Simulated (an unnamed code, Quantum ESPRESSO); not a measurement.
## Quantum ESPRESSO and the unnamed code on the carriers of Sr2SeS (invented, CuAu-ordered zincblende type)

Wanted: the same band-edge quantities of Sr2SeS (invented, CuAu-ordered zincblende type) from two programs at one cell.

Main program and level: Quantum ESPRESSO 7.5 and the unnamed code; DFT LDA, scalar-relativistic, plane waves, GBRV ultrasoft pseudopotentials, in the first sound run; inputs show where later runs differ.

## 1. Set-up

The structure is tetragonal, space group P-4m2 (No. 115). The conventional cell has a = 4.696 Å, b = 4.696 Å, c = 6.644 Å, α = 90.00°, β = 90.00°, γ = 90.00°. Nearest to S lie 4 Sr at 2.83 Å. Nearest to Se lie 4 Sr at 2.92 Å. Nearest to Sr lie 2 S at 2.83 Å and 2 Se at 2.92 Å. Farther neighbours and most contacts between anions are not listed.

## 2. Ground state, Quantum ESPRESSO

The self-consistent density of the unstrained cell, on which its band runs build.

scf.in

```
 &control
    calculation='scf',
    prefix='x',
    outdir='./tmp',
    pseudo_dir='./pseudo',
    tprnfor=.true.,
    tstress=.true.,
 /
 &system
    ibrav=0,
    nat=4,
    ntyp=3,
    ecutwfc=40.0,
    ecutrho=240.0,
    occupations='fixed',
    nbnd=18,
 /
 &electrons
    conv_thr=1.0d-12,
    mixing_beta=0.7,
    electron_maxstep=100,
 /
ATOMIC_SPECIES
 S      32.0600  S.upf
 Se     78.9710  Se.upf
 Sr     87.6200  Sr.upf
CELL_PARAMETERS angstrom
     4.695997704    0.000000000    0.000000000
     0.000000000    4.695997704    0.000000000
     0.000000000    0.000000000    6.643879119
ATOMIC_POSITIONS crystal
 S      0.000000000   0.000000000   0.000000000
 Se     0.500000000   0.500000000   0.500000000
 Sr     0.000000000   0.500000000   0.237916305
 Sr     0.500000000   0.000000000   0.762083695
K_POINTS automatic
 6 6 4 0 0 0
```

Run with:

```bash
> OMP_NUM_THREADS=1 mpirun -n 4 pw.x -nk 4 -in scf.in > scf.out
```

Log:

```text
Program PWSCF v.7.5

     This program is part of the open-source Quantum ESPRESSO suite
     for quantum simulation of materials; please cite
         "P. Giannozzi et al., J. Phys.:Condens. Matter 21 395502 (2009);
         "P. Giannozzi et al., J. Phys.:Condens. Matter 29 465901 (2017);
         "P. Giannozzi et al., J. Chem. Phys. 152 154105 (2020);
     in publications or presentations arising from this work. More details at

     Message from routine setup:
     using ibrav=0 with symmetry is DISCOURAGED, use correct ibrav instead

     G-vector sticks info
     --------------------
     sticks:   dense  smooth     PW     G-vecs:    dense   smooth      PW
     Sum        1489     997    293                61997    33807    5495

     Using Slab Decomposition

     bravais-lattice index     =            0
     lattice parameter (alat)  =       8.8741  a.u.
     unit-cell volume          =     988.7217 (a.u.)^3
     number of atoms/cell      =            4
     number of atomic types    =            3
     number of electrons       =        32.00
     number of Kohn-Sham states=           18
     kinetic-energy cutoff     =      40.0000  Ry
     charge density cutoff     =     240.0000  Ry
     scf convergence threshold =      1.0E-12
     mixing beta               =       0.7000
     number of iterations used =            8  plain     mixing
     Exchange-correlation= SLA  PZ   NOGX NOGC
                           (   1   1   0   0   0   0   0)

     celldm(1)=   8.874150  celldm(2)=   0.000000  celldm(3)=   0.000000
     celldm(4)=   0.000000  celldm(5)=   0.000000  celldm(6)=   0.000000

     crystal axes: (cart. coord. in units of alat)
               a(1) = (   1.000000   0.000000   0.000000 )
               a(2) = (   0.000000   1.000000   0.000000 )
               a(3) = (   0.000000   0.000000   1.414796 )

     reciprocal axes: (cart. coord. in units 2 pi/alat)
               b(1) = (  1.000000  0.000000  0.000000 )
               b(2) = (  0.000000  1.000000  0.000000 )
               b(3) = (  0.000000  0.000000  0.706816 )

     PseudoPot. # 1 for S  read from file:
     ./pseudo/S.upf
     Pseudo is Ultrasoft + core correction, Zval =  6.0
     Using radial grid of  907 points,  6 beta functions with:
                l(1) =   0
                l(2) =   0
                l(3) =   1
                l(4) =   1
                l(5) =   2
                l(6) =   2
     Q(r) pseudized with  8 coefficients,  rinner =    1.300   1.300   1.300
                                                       1.300   1.300

     PseudoPot. # 2 for Se read from file:
     ./pseudo/Se.upf
     Pseudo is Ultrasoft + core correction, Zval =  6.0
     Using radial grid of  877 points,  6 beta functions with:
                l(1) =   0
                l(2) =   0
                l(3) =   1
                l(4) =   1
                l(5) =   2
                l(6) =   2
     Q(r) pseudized with  8 coefficients,  rinner =    1.300   1.300   1.300
                                                       1.300   1.300

     PseudoPot. # 3 for Sr read from file:
     ./pseudo/Sr.upf
     Pseudo is Ultrasoft + core correction, Zval = 10.0
     Using radial grid of  883 points,  6 beta functions with:
                l(1) =   0
                l(2) =   0
                l(3) =   1
                l(4) =   1
                l(5) =   2
                l(6) =   2
     Q(r) pseudized with  6 coefficients,  rinner =    1.400   1.400   1.400
                                                       1.400   1.400

     atomic species   valence    mass     pseudopotential
     S                 6.00    32.06000     S ( 1.00)
     Se                6.00    78.97100     Se( 1.00)
     Sr               10.00    87.62000     Sr( 1.00)

      8 Sym. Ops. (no inversion) found

   Cartesian axes

     site n.     atom                  positions (alat units)
         1        S      tau(   1) = (   0.0000000   0.0000000   0.0000000  )
         2        Se     tau(   2) = (   0.5000000   0.5000000   0.7073980  )
         3        Sr     tau(   3) = (   0.0000000   0.5000000   0.3366031  )
         4        Sr     tau(   4) = (   0.5000000   0.0000000   1.0781930  )

     number of k points=    30
                       cart. coord. in units 2pi/alat
        k(    1) = (   0.0000000   0.0000000   0.0000000), wk =   0.0138889
        k(    2) = (   0.0000000   0.0000000   0.1767039), wk =   0.0277778
        k(    3) = (   0.0000000   0.0000000  -0.3534078), wk =   0.0138889
        k(    4) = (   0.0000000   0.1666667   0.0000000), wk =   0.0555556
        k(    5) = (   0.0000000   0.1666667   0.1767039), wk =   0.1111111
        k(    6) = (   0.0000000   0.1666667  -0.3534078), wk =   0.0555556
        k(    7) = (   0.0000000   0.3333333   0.0000000), wk =   0.0555556
        k(    8) = (   0.0000000   0.3333333   0.1767039), wk =   0.1111111
        k(    9) = (   0.0000000   0.3333333  -0.3534078), wk =   0.0555556
        k(   10) = (   0.0000000  -0.5000000   0.0000000), wk =   0.0277778
        k(   11) = (   0.0000000  -0.5000000   0.1767039), wk =   0.0555556
        k(   12) = (   0.0000000  -0.5000000  -0.3534078), wk =   0.0277778
        k(   13) = (   0.1666667   0.1666667   0.0000000), wk =   0.0555556
        k(   14) = (   0.1666667   0.1666667   0.1767039), wk =   0.1111111
        k(   15) = (   0.1666667   0.1666667  -0.3534078), wk =   0.0555556
        k(   16) = (   0.1666667   0.3333333   0.0000000), wk =   0.1111111
[...]
k(   23) = (   0.3333333   0.3333333   0.1767039), wk =   0.1111111
        k(   24) = (   0.3333333   0.3333333  -0.3534078), wk =   0.0555556
        k(   25) = (   0.3333333  -0.5000000   0.0000000), wk =   0.0555556
        k(   26) = (   0.3333333  -0.5000000   0.1767039), wk =   0.1111111
        k(   27) = (   0.3333333  -0.5000000  -0.3534078), wk =   0.0555556
        k(   28) = (  -0.5000000  -0.5000000   0.0000000), wk =   0.0138889
        k(   29) = (  -0.5000000  -0.5000000   0.1767039), wk =   0.0277778
        k(   30) = (  -0.5000000  -0.5000000  -0.3534078), wk =   0.0138889

     Dense  grid:    61997 G-vectors     FFT dimensions: (  45,  45,  64)

     Smooth grid:    33807 G-vectors     FFT dimensions: (  36,  36,  54)

     Check: negative core charge=   -0.000003

     Initial potential from superposition of free atoms

     starting charge      31.9458, renormalised to      32.0000

     negative rho (up, down):  1.281E-01 0.000E+00
     Starting wfcs are   34 randomized atomic wfcs

     per-process dynamical memory:    54.6 Mb

     Self-consistent Calculation

[...]
total energy              =    -208.22891843 Ry
     estimated scf accuracy    <       0.00000039 Ry

     iteration # 10     ecut=    40.00 Ry     beta= 0.70
     Davidson diagonalization with overlap
     ethr =  1.21E-09,  avg # of iterations =  3.7

     negative rho (up, down):  1.322E-01 0.000E+00

     total energy              =    -208.22891856 Ry
     estimated scf accuracy    <          6.5E-09 Ry

     iteration # 11     ecut=    40.00 Ry     beta= 0.70
     Davidson diagonalization with overlap
     ethr =  2.02E-11,  avg # of iterations =  7.5

     negative rho (up, down):  1.322E-01 0.000E+00

     total energy              =    -208.22891858 Ry
     estimated scf accuracy    <          1.7E-09 Ry

     iteration # 12     ecut=    40.00 Ry     beta= 0.70
     Davidson diagonalization with overlap
     ethr =  5.45E-12,  avg # of iterations =  2.6

     negative rho (up, down):  1.322E-01 0.000E+00

     total energy              =    -208.22891858 Ry
     estimated scf accuracy    <          1.9E-11 Ry

     iteration # 13     ecut=    40.00 Ry     beta= 0.70
     Davidson diagonalization with overlap
     ethr =  1.00E-13,  avg # of iterations =  9.9

     negative rho (up, down):  1.322E-01 0.000E+00

     total energy              =    -208.22891858 Ry
     estimated scf accuracy    <          2.7E-11 Ry

     iteration # 14     ecut=    40.00 Ry     beta= 0.70
     Davidson diagonalization with overlap
     ethr =  1.00E-13,  avg # of iterations =  2.4

     negative rho (up, down):  1.322E-01 0.000E+00

     total energy              =    -208.22891858 Ry
     estimated scf accuracy    <          2.6E-12 Ry

     iteration # 15     ecut=    40.00 Ry     beta= 0.70
     Davidson diagonalization with overlap
     ethr =  1.00E-13,  avg # of iterations =  1.0

     negative rho (up, down):  1.322E-01 0.000E+00

     End of self-consistent calculation

          k = 0.0000 0.0000 0.0000 (  4185 PWs)   bands (ev):

   -30.2651 -30.2568 -12.5615 -12.3903 -12.3903 -12.3351 -12.3295 -12.3295
    -7.4412  -6.8504   1.4895   2.3332   2.3332   2.3953   2.8832   2.8832
     5.4793   6.2517

          k = 0.0000 0.0000 0.1767 (  4209 PWs)   bands (ev):

   -30.2640 -30.2579 -12.5311 -12.3848 -12.3848 -12.3709 -12.3350 -12.3350
    -7.3794  -6.9040   1.5425   2.1390   2.3688   2.3688   2.8271   2.8271
     6.0715   6.4229

          k = 0.0000 0.0000-0.3534 (  4170 PWs)   bands (ev):

   -30.2621 -30.2598 -12.4613 -12.4460 -12.3777 -12.3777 -12.3421 -12.3421
    -7.2980  -6.9772   1.7164   1.7929   2.4152   2.4152   2.7607   2.7607
     6.8200   6.8952

          k = 0.0000 0.1667 0.0000 (  4210 PWs)   bands (ev):

   -30.2641 -30.2569 -12.5519 -12.4065 -12.3863 -12.3635 -12.3407 -12.3311
    -7.3818  -6.8432   1.6324   2.1443   2.3564   2.4346   2.6801   2.8664
     5.9392   6.3997

          k = 0.0000 0.1667 0.1767 (  4218 PWs)   bands (ev):

   -30.2631 -30.2579 -12.5306 -12.4148 -12.3820 -12.3818 -12.3389 -12.3357
    -7.3331  -6.8868   1.6603   2.0161   2.3810   2.4175   2.6653   2.8187
     6.3746   6.6841

          k = 0.0000 0.1667-0.3534 (  4200 PWs)   bands (ev):

   -30.2615 -30.2595 -12.4766 -12.4733 -12.3762 -12.3712 -12.3486 -12.3413
    -7.2719  -6.9427   1.7646   1.8093   2.4120   2.4162   2.6481   2.7650
     7.0737   7.1240

          k = 0.0000 0.3333 0.0000 (  4230 PWs)   bands (ev):

   -30.2616 -30.2574 -12.5334 -12.4512 -12.4091 -12.3773 -12.3592 -12.3356
    -7.2582  -6.8369   1.8741   1.9900   2.2858   2.4030   2.4714   2.8336
     6.5294   7.2037

          k = 0.0000 0.3333 0.1767 (  4225 PWs)   bands (ev):

   -30.2610 -30.2580 -12.5354 -12.4791 -12.3896 -12.3754 -12.3489 -12.3375
    -7.2406  -6.8554   1.8020   1.8975   2.4016   2.4035   2.5298   2.8034
     6.8600   7.3771

          k = 0.0000 0.3333-0.3534 (  4208 PWs)   bands (ev):

[...]
7.4247   7.7391

          k = 0.0000-0.5000 0.0000 (  4238 PWs)   bands (ev):

[...]
7.0649   7.5139

          k = 0.0000-0.5000 0.1767 (  4220 PWs)   bands (ev):

[...]
7.2929   7.7056

          k = 0.0000-0.5000-0.3534 (  4240 PWs)   bands (ev):

[...]
7.6862   7.8986

          k = 0.1667 0.1667 0.0000 (  4223 PWs)   bands (ev):

[...]
6.1618   6.6362

          k = 0.1667 0.1667 0.1767 (  4219 PWs)   bands (ev):

[...]
k = 0.1667 0.1667-0.3534 (  4204 PWs)   bands (ev):

[...]
k = 0.1667 0.3333 0.0000 (  4234 PWs)   bands (ev):

[...]
k = 0.1667 0.3333 0.1767 (  4227 PWs)   bands (ev):

[...]
k = 0.1667 0.3333-0.3534 (  4220 PWs)   bands (ev):

[...]
k = 0.1667-0.5000 0.0000 (  4226 PWs)   bands (ev):

[...]
k = 0.1667-0.5000 0.1767 (  4214 PWs)   bands (ev):

[...]
k = 0.1667-0.5000-0.3534 (  4236 PWs)   bands (ev):

[...]
k = 0.3333 0.3333 0.0000 (  4234 PWs)   bands (ev):

[...]
k = 0.3333 0.3333 0.1767 (  4225 PWs)   bands (ev):

[...]
6.4355   6.7793

          k = 0.3333 0.3333-0.3534 (  4234 PWs)   bands (ev):

[...]
6.7219   7.0057

          k = 0.3333-0.5000 0.0000 (  4234 PWs)   bands (ev):

[...]
6.2311   6.4428

          k = 0.3333-0.5000 0.1767 (  4240 PWs)   bands (ev):

[...]
6.3568   6.5814

          k = 0.3333-0.5000-0.3534 (  4228 PWs)   bands (ev):

   -30.2575 -30.2575 -12.5359 -12.5335 -12.4270 -12.3881 -12.3768 -12.3641
    -7.1128  -6.7375   1.9103   2.0326   2.1473   2.3416   2.6987   2.7768
     6.4945   6.7397

          k =-0.5000-0.5000 0.0000 (  4200 PWs)   bands (ev):

   -30.2570 -30.2570 -12.5689 -12.5558 -12.4023 -12.3847 -12.3847 -12.3642
    -7.0870  -6.7042   1.4863   1.4863   2.7635   2.8185   2.8185   2.8586
     6.1230   6.3019

          k =-0.5000-0.5000 0.1767 (  4256 PWs)   bands (ev):

   -30.2570 -30.2570 -12.5554 -12.5481 -12.4166 -12.3851 -12.3851 -12.3723
    -7.0864  -6.7038   1.6484   1.6484   2.6011   2.6011   2.7559   2.8554
     6.1735   6.3639

          k =-0.5000-0.5000-0.3534 (  4296 PWs)   bands (ev):

   -30.2570 -30.2570 -12.5397 -12.5383 -12.4344 -12.3855 -12.3855 -12.3813
    -7.0859  -6.7035   1.9734   1.9734   2.2221   2.2221   2.7485   2.8521
     6.2258   6.4282

     highest occupied, lowest unoccupied level (ev):     2.8832    5.4793

!    total energy              =    -208.22891858 Ry
     estimated scf accuracy    <          4.8E-13 Ry

     The total energy is the sum of the following terms:
     one-electron contribution =     -55.98442192 Ry
     hartree contribution      =      36.62842720 Ry
     xc contribution           =     -74.28588402 Ry
     ewald contribution        =    -114.58703984 Ry

     convergence has been achieved in  15 iterations

     negative rho (up, down):  1.322E-01 0.000E+00

     Forces acting on atoms (cartesian axes, Ry/au):

     atom    1 type  1   force =     0.00000000    0.00000000    0.00000000
     atom    2 type  2   force =     0.00000000    0.00000000    0.00000000
     atom    3 type  3   force =     0.00000000    0.00000000   -0.00000427
     atom    4 type  3   force =     0.00000000    0.00000000    0.00000427

     Total force =     0.000006     Total SCF correction =     0.000000

     Computing stress (Cartesian axis) and pressure

     negative rho (up, down):  1.322E-01 0.000E+00
          total   stress  (Ry/bohr**3)                   (kbar)     P=       -0.15
  -0.00000074  -0.00000000   0.00000000           -0.11       -0.00        0.00
  -0.00000000  -0.00000074   0.00000000           -0.00       -0.11        0.00
   0.00000000   0.00000000  -0.00000164            0.00        0.00       -0.24

     Writing all to output data dir ./tmp/x.save/ :
     XML data file, charge density, pseudopotentials, collected wavefunctions

   JOB DONE.
```

Elapsed: 28 s, on 4 MPI ranks of Arm Neoverse V1, shared host; peak memory 0.14 GiB.

This step gave:

| Quantity | Value |
| --- | --- |
| free energy | -2833.0988 eV |
| energy per atom | -708.2747 eV |
| volume per atom | 36.63 Å³ |
| pressure | -0.01533 GPa |
| gap on the ground-state mesh | 2.596 eV |

At this level the gap is 2.60 eV on the k-mesh of the self-consistent run, which can miss the band edges.

(Continued in part 2 of 5.)

[Launcher and loader lines and one remark on files are left out of these logs.]

[Logs are printed without paths, hosts, clocks, repeated set-up lines and the standing remarks that a program may print on its own settings, such as how far it seeks lower states.]

[Hosts, paths, dates, database ids (printed as entryN), source tags and the programs' standing remarks are cut or masked in the printed files.]
